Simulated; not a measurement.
# CH3 on Nb(110), longbridge start, 2x2 cell: photoemission fingerprints, part 3 of 4

Wanted: core-level shifts and unfolded surface bands for CH3 on Nb(110), longbridge start, 2x2 cell.

DFT, PBE, plane-wave PAW, default files, scalar-relativistic.

So far, work function, upper face (eV): step 2 (the clean face) 4.48; step 3 (relaxation) 3.67.

## Step 4: Bands by layer

This is the main run. States are solved along the surface zone's path and weighed by where they lie along the normal, since photoemission sees the top layers. The cell holds 4 small cells, so the bands are unfolded.

input.yaml reads:

```yaml
crystal:
  lattice:
    - [6.62, 0.0, 0.0]
    - [3.31, 4.6810468915, 0.0]
    - [0.0, 0.0, 23.4815703372]
  atoms:
    - { symbol: H, position: [0.3730657806, 0.0169642969, 0.7091995886] }
    - { symbol: H, position: [0.0777280901, 0.3438334015, 0.7116258579] }
    - { symbol: H, position: [0.1091507935, 1.0170758788, 0.7091892387] }
    - { symbol: C, position: [0.1836733933, 0.1319609132, 0.6898196699] }
    - { symbol: Nb, position: [-0.0012775678, 0.0026841718, 0.6171604806] }
    - { symbol: Nb, position: [0.4981559499, 0.002587296, 0.6171623705] }
    - { symbol: Nb, position: [-0.0022272464, 0.5040195766, 0.6155984338] }
    - { symbol: Nb, position: [0.508959686, 0.481598036, 0.6117517892] }
    - { symbol: Nb, position: [0.7501874712, 0.4988377594, 0.519009653] }
    - { symbol: Nb, position: [0.2507716572, 0.4988528706, 0.5190189407] }
    - { symbol: Nb, position: [0.7504523819, -0.0010945514, 0.5170768892] }
    - { symbol: Nb, position: [0.2497148455, 0.0003781182, 0.5201575539] }
    - { symbol: Nb, position: [0.0, 0.0, 0.419074334] }
    - { symbol: Nb, position: [0.5, 0.0, 0.419074334] }
    - { symbol: Nb, position: [0.0, 0.5, 0.419074334] }
    - { symbol: Nb, position: [0.5, 0.5, 0.419074334] }
    - { symbol: Nb, position: [0.75, 0.5, 0.319399422] }
    - { symbol: Nb, position: [0.25, 0.5, 0.319399422] }
    - { symbol: Nb, position: [0.75, 0.0, 0.319399422] }
    - { symbol: Nb, position: [0.25, 0.0, 0.319399422] }
kpoints:
  mp_grid: { grid: [8, 8, 1] }
scf:
  occupations: { method: fermi_dirac, width: 0.05 }
  n_extra_bands: 21
hamiltonian:
  xc: pbe
  pseudopotentials: { kind: paw }
output:
  forces: true
  write_potential: true
  volumetric_format: []
  efg: { contact_densities: true }
  dos:
    projected:
      site_lists:
        adsorbate: [0, 1, 2, 3]
        layer_1: [4, 5, 6, 7]
        layer_2: [8, 9, 10, 11]
        layer_3: [12, 13, 14, 15]
        other_layers: [16, 17, 18, 19]
    de: 0.05
    e_range: [-30, 12]
    method: { smearing: { sigma: 0.15, scheme: gaussian } }
  eigenstates:
    kpoints:
      - [0.0, 0.0, 0.0]
      - [-0.125, 0.0, 0.0]
      - [-0.25, 0.0, 0.0]
      - [-0.375, 0.0, 0.0]
      - [0.5, 0.0, 0.0]
      - [0.375, 0.0, 0.0]
      # [... 26 more points ...]
      - [-0.14285714, 0.14285714, 0.0]
      - [-0.07142857, 0.07142857, 0.0]
    e_range: [-8.0, 4.0]
    unfold:
      supercell_matrix: [[2, 0, 0], [0, 2, 0], [0, 0, 1]]
      layers:
        axis: 3
        edges: [0.149053, 0.431445, 0.431545, 0.568558, 0.568658, 0.881971]
efield:
  axis: 3
  dipole_correction: true
```

Launch:

```console
> dft run input.yaml --threads 8 --pin off --max-ram 20480MiB --backend cpu --events-out ev --progress --plain --runs-dir out
```

Numbers of over 12 decimals in the logs are rounded to 6 here.

What it wrote:

```text
[...]
Nb: output.efg is read without spin–orbit coupling, which moves field gradients at and beside such atoms by some per cent and up to a factor of two; PAW files take it under magnetization.noncollinear and magnetization.spin_orbit
[...]
Crystal: 20 atoms, lattice volume = 727.659 Å³
Basis set: ecut = 420 eV, 14279 PW (Γ), exchange–correlation on 90×80×320 points (8 copies of the dense FFT grid, shifted against one another)
Bands: 129, of which v1, the nominal top of the filled ones, is band 108 counted from 1 (107 counted from 0)
Symmetry: 1 space group operations
[...]
k-points: 34 of 64 (time reversal used)
[...]
SCF iter   1: F=—  HF=-73128.711964 eV  |F-HF|=—  |Δ(HF+E_count)|=         —  Δρ=8.79e-3  dr2=1.15e1  ethr=1.77e-3  p=0.192 e·Å  D=4.77e-2 V/Å  ΔV_dip=-1.12 eV  dr2_dipole=2.59e0  V_vac-E_F(+/−)=3.81/4.93 eV  ⟨swp⟩=8.0  Hψ=18498  notcnv=0  defer=54
[...]
SCF iter   8: F=-73128.392386 eV  HF=-73128.392386 eV  |F-HF|=1.05e-8  |Δ(HF+E_count)|=   4.67e-7  Δρ=2.65e-6  dr2=9.77e-8  ethr=4.65e-11  p=0.149 e·Å  D=3.70e-2 V/Å  ΔV_dip=-0.87 eV  dr2_dipole=1.25e-11  V_vac-E_F(+/−)=3.66/4.53 eV  ⟨swp⟩=23.4  Hψ=38705  notcnv=0
WARN: efield: at this solve's end the planar-averaged density reaches 2.11e-5 e/Å³ inside the ramp window [0.9229, 0.1081] (bound 1e-5 e/Å³); the window's nearer edge stands 4.96 Å from this solve's nearest atom along the axis. Its work functions, free energy, forces, stress, dipole, levels and responses can be off, and this figure does not tell by how much. A short vacuum, a low `basis.ecutwfc` or `basis.ecutrho_ratio` and negative occupations (`scf.occupations.method`) can put density there. See the manual's quickstart, § The vacuum guard
SCF 1 converged in 8 iterations: F = -73128.392386 eV  dr2 = 9.77e-8
[...]
efield: sawtooth ramp at fractional position 0.9655 (kept from the solve that this one continues, or follows in the run), width 0.1000; the density the first Hamiltonian is built on has a dipole p = 0.149 e·Å; the dipole correction subtracts the counter field D = 3.70e-2 V/Å, which shifts the + side's vacuum level by -0.87 eV against the − side's; the planar-averaged density in the ramp window peaks in size at 2.1e-5 e/Å³
[...]
SCF converged after 8 iterations
Free energy (F): -73128.392386 eV
[...]
Internal energy: -73128.222061 eV  (E = F + TS)
E sigma→0 (E₀):  -73128.307223 eV
Entropy (-TS):   -0.170325 eV (-8.516 meV/atom)
Fermi energy:    4.974269 eV
Dipole field:    D = 0.037034 V/Å  (p = 0.148926 e·Å, saw-weighted, corrected)
Work function:   Φ+ = 3.6645 eV   Φ− = 4.5339 eV
[...]
Vacuum region:   at the solve's end the planar-averaged density reaches 2.11e-5 e/Å³ inside the ramp window [0.9229, 0.1081] (bound 1e-5 e/Å³)
[...]
--- Forces (eV/Å), atoms counted from 1 ---
  atom   1  H     -0.00366296     0.00449689     0.00108627
  atom   2  H      0.00096604    -0.01390395    -0.00683082
  atom   3  H      0.00388866     0.00338672     0.00131355
  atom   4  C      0.00095381     0.01170844    -0.00373844
  atom   5  Nb     0.00322956    -0.01352791    -0.02071904
  atom   6  Nb    -0.00192478    -0.01121521    -0.01959227
  atom   7  Nb     0.00021578     0.00220308     0.00739197
  atom   8  Nb     0.00087208     0.02505938    -0.00972201
  atom   9  Nb    -0.00586400    -0.00481888     0.02271342
  atom  10  Nb     0.00507436    -0.00608775     0.02075137
  atom  11  Nb    -0.00093314     0.00356030     0.01382605
  atom  12  Nb    -0.00092625     0.00906272     0.02324879
  atom  13  Nb     0.05784352    -0.01463721    -0.49124544
  atom  14  Nb    -0.05934961    -0.01488475    -0.49136976
  atom  15  Nb    -0.00029673     0.04135776    -0.32989396
  atom  16  Nb    -0.00068203    -0.00397469    -0.37636794
  atom  17  Nb     0.00738262    -0.01062820     0.38804161
  atom  18  Nb    -0.00736346    -0.01055594     0.38834148
  atom  19  Nb     0.00025337     0.01183653     0.40035669
  atom  20  Nb     0.00032101    -0.00842461     0.48260503
  max |Σ_I F_I| component: 1.97e-4 eV/Å
--- PAW observables at the nuclei: V_zz in 10²¹ V/m², potentials from the cell's mean, atoms counted from 1 ---
  atom   1  H  V_zz =    +2.423643   η = 0.0447   by run symmetry: allowed
            electrostatic potential = -38.569951 V   contact ρ = 3.103917 e/Å³
  atom   2  H  V_zz =    +2.524849   η = 0.0135   by run symmetry: allowed
            electrostatic potential = -38.723708 V   contact ρ = 3.115497 e/Å³
  atom   3  H  V_zz =    +2.423201   η = 0.0449   by run symmetry: allowed
            electrostatic potential = -38.569038 V   contact ρ = 3.103887 e/Å³
  atom   4  C  V_zz =    -1.857094   η = 0.1005   by run symmetry: allowed
            electrostatic potential = -411.296308 V   contact ρ = 866.636364 e/Å³
  atom   5  Nb V_zz =   -11.825394   η = 0.1879   by run symmetry: allowed
            electrostatic potential = -6130.378411 V   contact ρ = 540920.106991 e/Å³
  atom   6  Nb V_zz =   -11.803272   η = 0.1878   by run symmetry: allowed
            electrostatic potential = -6130.378151 V   contact ρ = 540920.107074 e/Å³
  atom   7  Nb V_zz =    -8.602295   η = 0.9610   by run symmetry: allowed
            electrostatic potential = -6130.441553 V   contact ρ = 540920.460823 e/Å³
  atom   8  Nb V_zz =    +6.758882   η = 0.9380   by run symmetry: allowed
            electrostatic potential = -6130.492012 V   contact ρ = 540927.262996 e/Å³
  atom   9  Nb V_zz =    +3.155802   η = 0.4851   by run symmetry: allowed
            electrostatic potential = -6130.939399 V   contact ρ = 540926.272003 e/Å³
  atom  10  Nb V_zz =    +3.165893   η = 0.4866   by run symmetry: allowed
            electrostatic potential = -6130.939531 V   contact ρ = 540926.271204 e/Å³
  atom  11  Nb V_zz =    -1.597638   η = 0.6323   by run symmetry: allowed
            electrostatic potential = -6130.906858 V   contact ρ = 540926.939590 e/Å³
  atom  12  Nb V_zz =    +3.230268   η = 0.3499   by run symmetry: allowed
            electrostatic potential = -6130.842161 V   contact ρ = 540926.114725 e/Å³
  atom  13  Nb V_zz =    +2.020742   η = 0.4260   by run symmetry: allowed
            electrostatic potential = -6130.823347 V   contact ρ = 540925.836810 e/Å³
  atom  14  Nb V_zz =    +2.026309   η = 0.4231   by run symmetry: allowed
            electrostatic potential = -6130.823408 V   contact ρ = 540925.836051 e/Å³
  atom  15  Nb V_zz =    +2.368726   η = 0.3322   by run symmetry: allowed
            electrostatic potential = -6130.809486 V   contact ρ = 540925.368434 e/Å³
  atom  16  Nb V_zz =    +2.199426   η = 0.9912   by run symmetry: allowed
            electrostatic potential = -6130.805312 V   contact ρ = 540925.794934 e/Å³
  atom  17  Nb V_zz =    -5.709252   η = 0.2371   by run symmetry: allowed
            electrostatic potential = -6130.332043 V   contact ρ = 540924.366386 e/Å³
  atom  18  Nb V_zz =    -5.708803   η = 0.2372   by run symmetry: allowed
            electrostatic potential = -6130.332040 V   contact ρ = 540924.365206 e/Å³
  atom  19  Nb V_zz =    -5.667947   η = 0.2456   by run symmetry: allowed
            electrostatic potential = -6130.330251 V   contact ρ = 540924.233651 e/Å³
  atom  20  Nb V_zz =    -5.570313   η = 0.2817   by run symmetry: allowed
            electrostatic potential = -6130.323009 V   contact ρ = 540923.842109 e/Å³
--- Band table (eV; the first three rows and the last of 34) ---
  k-point 0: bands = [... 104 lower, 5.1525, 5.2066, 5.2596, 5.4586, 5.5940, 5.7160, 6.4112, 6.4830, ... 17 higher]
  k-point 1: bands = [... 104 lower, 5.1889, 5.1965, 5.2354, 5.3185, 5.5115, 5.5424, 6.0781, 6.0889, ... 17 higher]
  k-point 2: bands = [... 104 lower, 4.9841, 5.0410, 5.0608, 5.0951, 5.3389, 5.3832, 5.4380, 5.6115, ... 17 higher]
  k-point 33: bands = [... 104 lower, 4.5694, 4.6364, 4.6556, 4.6785, 4.7069, 5.0398, 5.1256, 5.1952, ... 17 higher]
```

Wall time 60 s (8 threads of Intel Xeon 6975P-C (Granite Rapids), shared host); peak memory 5.8 GiB.

This step gave:

| Property | Result |
| --- | --- |
| free energy | -73128.3924 eV |
| energy at zero smearing | -73128.3072 eV |
| smearing term TS | 0.1703 eV |
| Fermi energy | 4.974 eV |
| share of occupied states in no projected shell | 0.0076 of the occupied states in the window |
| DOS at the Fermi level | 21.23 states/eV/cell |
| work function, upper face | 3.664 eV |
| work function, lower face | 4.533 eV |

A(k,E), total over k along the path and E. Zero: Fermi level.

Ten even steps from '0' (0.0 eV⁻¹) to '9' (7.4 eV⁻¹), each cell a mean:
```
310301446532330120244422300233
010131124422011022111432111210
121034445520013004446100144211
322135688631131213665112523323
123554557112213455456954221431
014865444411101676554573234510
124532232343112553224544245331
985333310101498433331156644568
110000000321111000000023466421
122200001452212220000134566331
432220003444443231000324310334
343221023147534313003110000034
212113430202421211332110000002
000212211000000011221100000000
000120011000000022001100000000
000011220000000001112000000000
000001110000000000210000000000
000000100000000000000000000000
000000000000000000000000000000
100000000001110000000000000011
000000000000000000000000000000
000000000000000000000000000000
```
Columns: k along the path (Å⁻¹) from 0 to 5.89 (not evenly spaced); rows upwards: E (eV) from -7.7 to 1.71.

A(k,E), top over k along the path and E. Zero: Fermi level.

Ten even steps from '0' (0.01 eV⁻¹) to '9' (1.59 eV⁻¹), each cell a mean:
```
510412565543641230457633310345
121141136733012033111554322231
131035448541114015446310254321
323235589851131323555212967533
234554678313323555567857333531
125877766412212688776785234521
235654443343123564446565467342
875444420211386544442267644457
221011100431122101110123355522
133300002364313320000234666352
754330012434564342001324310336
233222122034323213113110000033
211012320102321111332100000002
100101101101110011110110000001
002431013210001243002421211100
100013431001110001343000000001
000002110000000000220000000000
000000100000000000000000000000
000000000000000000000000000000
432222222235543222222233333444
223321112332222332111233333322
000000000000000000000000000000
```
Columns: k along the path (Å⁻¹) from 0 to 5.89 (not evenly spaced); rows upwards: E (eV) from -7.7 to 1.71.

A(k,E), middle over k along the path and E. Zero: Fermi level.

Values in eV⁻¹, 12 rows by 16 columns, each cell a mean:
```
0.31 0.19 0.40 0.60 1.06 0.58 0.38 0.26 0.28 0.39 0.59 0.60 0.39 0.31 0.32 0.37
0.49 0.17 0.96 1.53 1.21 0.53 0.19 0.47 0.17 1.15 1.44 0.48 0.35 0.28 0.33 0.46
0.60 1.17 1.30 1.10 1.49 0.36 0.41 0.68 1.26 1.27 1.29 1.70 0.80 0.49 0.64 0.64
0.54 1.36 0.67 0.33 0.69 0.93 0.73 0.65 1.37 0.54 0.39 0.96 0.99 0.86 1.12 0.55
1.31 0.50 0.49 0.46 0.23 0.42 0.48 1.19 0.41 0.50 0.43 0.31 1.07 1.61 1.46 1.31
0.41 0.58 0.33 0.04 0.57 1.25 0.54 0.42 0.63 0.20 0.06 0.62 1.50 1.38 1.12 0.50
1.16 0.80 0.54 0.64 0.56 0.92 1.71 1.15 0.64 0.59 0.64 0.52 0.24 0.05 0.14 1.05
0.05 0.27 0.33 0.40 0.34 0.04 0.07 0.05 0.32 0.34 0.40 0.32 0.02 0.02 0.02 0.04
0.01 0.02 0.37 0.18 0.24 0.01 0.02 0.01 0.08 0.33 0.24 0.16 0.01 0.01 0.01 0.01
0.01 0.01 0.10 0.43 0.01 0.01 0.01 0.01 0.01 0.17 0.35 0.01 0.00 0.00 0.00 0.01
0.01 0.01 0.01 0.01 0.01 0.01 0.01 0.01 0.01 0.01 0.01 0.01 0.00 0.00 0.01 0.01
0.00 0.00 0.00 0.00 0.00 0.00 0.00 0.00 0.00 0.00 0.00 0.00 0.00 0.00 0.00 0.00
```
Columns: k along the path (Å⁻¹) from 0 to 5.89 (not evenly spaced); rows upwards: E (eV) from -7.7 to 1.71.

A(k,E), bottom over k along the path and E. Zero: Fermi level.

Ten even steps from '0' (0.00 eV⁻¹) to '9' (3.55 eV⁻¹), each cell a mean:
```
310301345631331120234423300233
010131024321001022010332110210
021023335520003003334100255221
212024567630121213554112512423
123454566102212345456944121321
014865544311101586554563125400
014433222232102543224443244220
885222210100387422221157644468
100000000220010000000012455411
112200000342212210000123443231
432220002344443231000323200224
233121023035533213003110000023
111112330101210111332110000001
000112211000000011221100000000
000010000000000011001000000000
000001110000000000111000000000
000001100000000000110000000000
000000000000000000000000000000
000000000000000000000000000000
000000000000000000000000000000
000000000000000000000000000000
000000000000000000000000000000
```
Columns: k along the path (Å⁻¹) from 0 to 5.89 (not evenly spaced); rows upwards: E (eV) from -7.7 to 1.71.

Peaks of A(k,E) at the labelled points: for each region the eleven nearest the zero at most, each over 6 % of that point's highest, less those above the energy where the solved bands run out; weight and spread sum the levels within three half widths or 0.3 eV, so near peaks share levels. Peaks of the spectral function, the first 40 of 201 rows:

| point | weight on | E (eV) | A (1/eV) | weight near the peak | rms spread of levels (eV) |
| --- | --- | --- | --- | --- | --- |
| (½,0) | total | -1.6 | 12.64 | 3.475 | 0.077 |
| (½,0) | total | -0.88 | 1.786 | 0.261 | 0.053 |
| (½,0) | total | -0.58 | 0.809 | 0.294 | 0.123 |
| (½,0) | total | -0.38 | 0.862 | 0.31 | 0.135 |
| (½,0) | total | -0.28 | 1.07 | 0.302 | 0.133 |
| (½,0) | total | 0.16 | 4.8 | 1.47 | 0.084 |
| (½,0) | total | 0.28 | 4.361 | 1.692 | 0.124 |
| (½,0) | total | 0.48 | 1.944 | 1.063 | 0.184 |
| (½,0) | total | 0.74 | 1.513 | 0.449 | 0.127 |
| (½,0) | total | 1.52 | 4.002 | 1.578 | 0.108 |
| (½,0) | total | 1.72 | 4.863 | 1.645 | 0.125 |
| (½,0) | top | -1.6 | 1.655 | 0.644 | 0.083 |
| (½,0) | top | -1.5 | 1.893 | 0.649 | 0.086 |
| (½,0) | top | -0.88 | 0.816 | 0.126 | 0.053 |
| (½,0) | top | -0.58 | 0.41 | 0.139 | 0.129 |
| (½,0) | top | -0.38 | 0.334 | 0.149 | 0.145 |
| (½,0) | top | -0.28 | 0.441 | 0.145 | 0.144 |
| (½,0) | top | 0.16 | 1.107 | 0.335 | 0.093 |
| (½,0) | top | 0.28 | 0.922 | 0.367 | 0.119 |
| (½,0) | top | 0.48 | 0.364 | 0.227 | 0.198 |
| (½,0) | top | 0.74 | 0.408 | 0.1 | 0.125 |
| (½,0) | top | 1.5 | 1.888 | 0.485 | 0.104 |
| (½,0) | middle | -2.68 | 1.464 | 0.281 | 0.076 |
| (½,0) | middle | -2.04 | 0.865 | 0.118 | 0 |
| (½,0) | middle | -1.6 | 5.536 | 1.285 | 0.074 |
| (½,0) | middle | -0.88 | 0.552 | 0.079 | 0.045 |
| (½,0) | middle | 0.18 | 2.006 | 0.607 | 0.078 |
| (½,0) | middle | 0.28 | 1.941 | 0.677 | 0.111 |
| (½,0) | middle | 0.48 | 0.646 | 0.422 | 0.171 |
| (½,0) | middle | 0.74 | 0.462 | 0.139 | 0.127 |
| (½,0) | middle | 1.52 | 0.787 | 0.311 | 0.109 |
| (½,0) | middle | 1.72 | 0.994 | 0.329 | 0.129 |
| (½,0) | bottom | -2.04 | 0.561 | 0.065 | 0 |
| (½,0) | bottom | -1.58 | 5.527 | 1.544 | 0.072 |
| (½,0) | bottom | -0.88 | 0.417 | 0.056 | 0.063 |
| (½,0) | bottom | -0.28 | 0.339 | 0.083 | 0.118 |
| (½,0) | bottom | 0.16 | 1.757 | 0.528 | 0.083 |
| (½,0) | bottom | 0.28 | 1.495 | 0.648 | 0.137 |
| (½,0) | bottom | 0.48 | 0.933 | 0.413 | 0.183 |
| (½,0) | bottom | 0.74 | 0.642 | 0.21 | 0.127 |

The DOS has structure finer than the step of the table below, so its rows give means over 1 eV, whole bins alone (the curve runs from -30.0 to 1.43 eV). Peaks (eV: height): total -6.9: 13.6, -2.5: 23.0, -1.4: 31.9, -0.5: 27.8; Nb 4d -2.5: 19.3, -1.4: 30.6; Nb 5s -3.3: 4.63, -0.5: 2.86; C 2p -6.9: 7.45, -4.4: 1.79; Nb 5p* -6.9: 0.255, -2.4: 0.454, 0.1: 1.16.

* holds the states left over by the projection beside any projected weight of its own. Table of DOS by E, zero at the Fermi level; means over each step; 7 of 8 lines; values in states/eV/cell:

| E (eV) | total | Nb 4d | Nb 5s | C 2p | Nb 5p* | H 1s | C 2s |
| --- | --- | --- | --- | --- | --- | --- | --- |
| -29 | 0.0674 | 1.7e-4 | 6.1e-5 | 0 | 0 | 0 | 0 |
| -28 | 0 | 0 | 0 | 0 | 0 | 0 | 0 |
| -27 | 0 | 0 | 0 | 0 | 0 | 0 | 0 |
| -26 | 0 | 0 | 0 | 0 | 0 | 0 | 0 |
| -25 | 0 | 0 | 0 | 0 | 0 | 0 | 0 |
| -24 | 0 | 0 | 0 | 0 | 0 | 0 | 0 |
| -23 | 0 | 0 | 0 | 0 | 0 | 0 | 0 |
| -22 | 0 | 0 | 0 | 0 | 0 | 0 | 0 |
| -21 | 0 | 0 | 0 | 0 | 0 | 0 | 0 |
| -20 | 0 | 0 | 0 | 0 | 0 | 0 | 0 |
| -19 | 0 | 0 | 0 | 0 | 0 | 0 | 0 |
| -18 | 0 | 0 | 0 | 0 | 0 | 0 | 0 |
| -17 | 0 | 0 | 0 | 0 | 0 | 0 | 0 |
| -16 | 0 | 0 | 0 | 0 | 0 | 0 | 0 |
| -15 | 0 | 0 | 0 | 0 | 0 | 0 | 0 |
| -14 | 1.94 | 0.0821 | 0.0603 | 0.0316 | 0.0136 | 0.722 | 0.998 |
| -13 | 0.0586 | 0.00249 | 0.00181 | 9.5e-4 | 4.1e-4 | 0.0218 | 0.0301 |
| -12 | 0 | 0 | 0 | 0 | 0 | 0 | 0 |
| -11 | 0 | 0 | 0 | 0 | 0 | 0 | 0 |
| -10 | 0 | 0 | 0 | 0 | 0 | 0 | 0 |
| -9 | 0 | 0 | 0 | 0 | 0 | 0 | 0 |
| -8 | 0 | 0 | 0 | 0 | 0 | 0 | 0 |
| -7 | 3.99 | 0.248 | 0.103 | 2.19 | 0.0751 | 1.38 | 4.0e-4 |
| -6 | 0.0957 | 0.00204 | 0.0809 | 0.00837 | 0.00116 | 0.00319 | 0 |
| -5 | 1.84 | 0.221 | 1.13 | 0.393 | 0.0388 | 0.0448 | 0.00895 |
| -4 | 4.12 | 1.25 | 2.08 | 0.599 | 0.107 | 0.0586 | 0.0294 |
| -3 | 17.3 | 13.1 | 3.76 | 0.0809 | 0.315 | 0.0323 | 0.0121 |
| -2 | 18.6 | 16.7 | 1.34 | 0.124 | 0.360 | 0.0368 | 0.0161 |
| -1 | 26.4 | 24.4 | 1.23 | 0.120 | 0.578 | 0.0513 | 0.0156 |
| 0 | 21.5 | 18.1 | 2.24 | 0.0636 | 0.948 | 0.0714 | 0.0293 |

Simulated valence spectra by photon energy, shown to 13 eV, since a deeper line would dwarf them at some energies; the 100 % can be that line's tail at the edge; this run's widths, added to any smearing of the DOS itself: Gaussian 0.45 eV, Lorentzian 0.05 eV. Table of intensity by binding energy, zero at the Fermi level; values in % of the maximum within 13 eV:

| binding energy (eV) | 21.2 eV | 60 eV | 150 eV | 1486.7 eV | 8047.8 eV |
| --- | --- | --- | --- | --- | --- |
| -1 | 0.541 | 0.526 | 0.565 | 0.555 | 0.624 |
| 0 | 40.0 | 38.0 | 41.8 | 41.3 | 47.3 |
| 1 | 90.2 | 85.2 | 91.6 | 90.4 | 79.3 |
| 2 | 58.1 | 56.8 | 60.4 | 58.4 | 59.6 |
| 3 | 49.9 | 48.1 | 54.9 | 54.8 | 98.3 |
| 4 | 7.42 | 16.7 | 12.0 | 7.62 | 38.5 |
| 5 | 3.01 | 8.98 | 5.46 | 2.79 | 20.1 |
| 6 | 0.479 | 1.20 | 0.590 | 0.244 | 1.04 |
| 7 | 29.7 | 87.3 | 31.0 | 2.23 | 4.38 |
| 8 | 0.214 | 0.537 | 0.240 | 0.0789 | 0.156 |
| 9 | 0.0812 | 0.177 | 0.104 | 0.0546 | 0.107 |
| 10 | 0.0498 | 0.112 | 0.0788 | 0.0440 | 0.0889 |
| 11 | 0.0354 | 0.101 | 0.0832 | 0.0391 | 0.0822 |
| 12 | - | 0.151 | 0.141 | 0.0413 | 0.0892 |

Maxima picked by a test of local sharpness, so broad peaks and shoulders can be missing; peaks within 0.45 eV of a curve's cut are left out. Valence peaks, by row:

| photon energy (eV) | binding energy (eV) | height (% of the maximum within 13 eV) | main shell | its share (%) |
| --- | --- | --- | --- | --- |
| 21.2 | 6.9 | 33.96 | C 2p | 59.99 |
| 21.2 | 4.4 | 11.41 | C 2p | 58.14 |
| 21.2 | 2.45 | 68.38 | Nb 4d | 98.62 |
| 21.2 | 1.35 | 100 | Nb 4d | 99.15 |
| 60 | 13.75 | 64.22 | C 2s | 82.09 |
| 60 | 6.9 | 100 | C 2p | 80.22 |
| 60 | 4.4 | 33.92 | C 2p | 77.01 |
| 60 | 2.45 | 65.33 | Nb 4d | 92.98 |
| 60 | 1.3 | 91.96 | Nb 4d | 96.5 |
| 150 | 13.75 | 65.07 | C 2s | 93.25 |
| 150 | 6.9 | 35.49 | C 2p | 76.85 |
| 150 | 4.4 | 17.68 | C 2p | 50.23 |
| 150 | 2.5 | 72.3 | Nb 4d | 91.99 |
| 150 | 1.3 | 100 | Nb 4d | 97.59 |
| 150 | 0.55 | 88.79 | Nb 4d | 93.73 |
| 1487 | 13.75 | 6.501 | C 2s | 86.07 |
| 1487 | 2.5 | 71.75 | Nb 4d | 93.19 |
| 1487 | 1.3 | 100 | Nb 4d | 98.6 |
| 1487 | 0.55 | 88.18 | Nb 4d | 95.41 |
| 8048 | 13.75 | 12.19 | C 2s | 79.46 |
| 8048 | 6.9 | 4.91 | Nb 5s | 68.4 |
| 8048 | 2.7 | 100 | Nb 5s | 58.19 |
| 8048 | 1.25 | 79 | Nb 4d | 82.07 |
| 8048 | 0.45 | 99.12 | Nb 4d | 55.97 |

(Part 3 of 4 ends here.)

[Logs are printed without paths, hosts, clocks, repeated set-up lines and the standing remarks that a program may print on its own settings, such as how far it seeks lower states.]

[Hosts, paths, dates, database ids (printed as entryN), source tags and the programs' standing remarks are cut or masked in the printed files.]

[Maps of the electrostatic potential energy from the program leave out the sawtooth potential of an applied field or a dipole correction, so their vacuum need not be flat; work functions include it.]
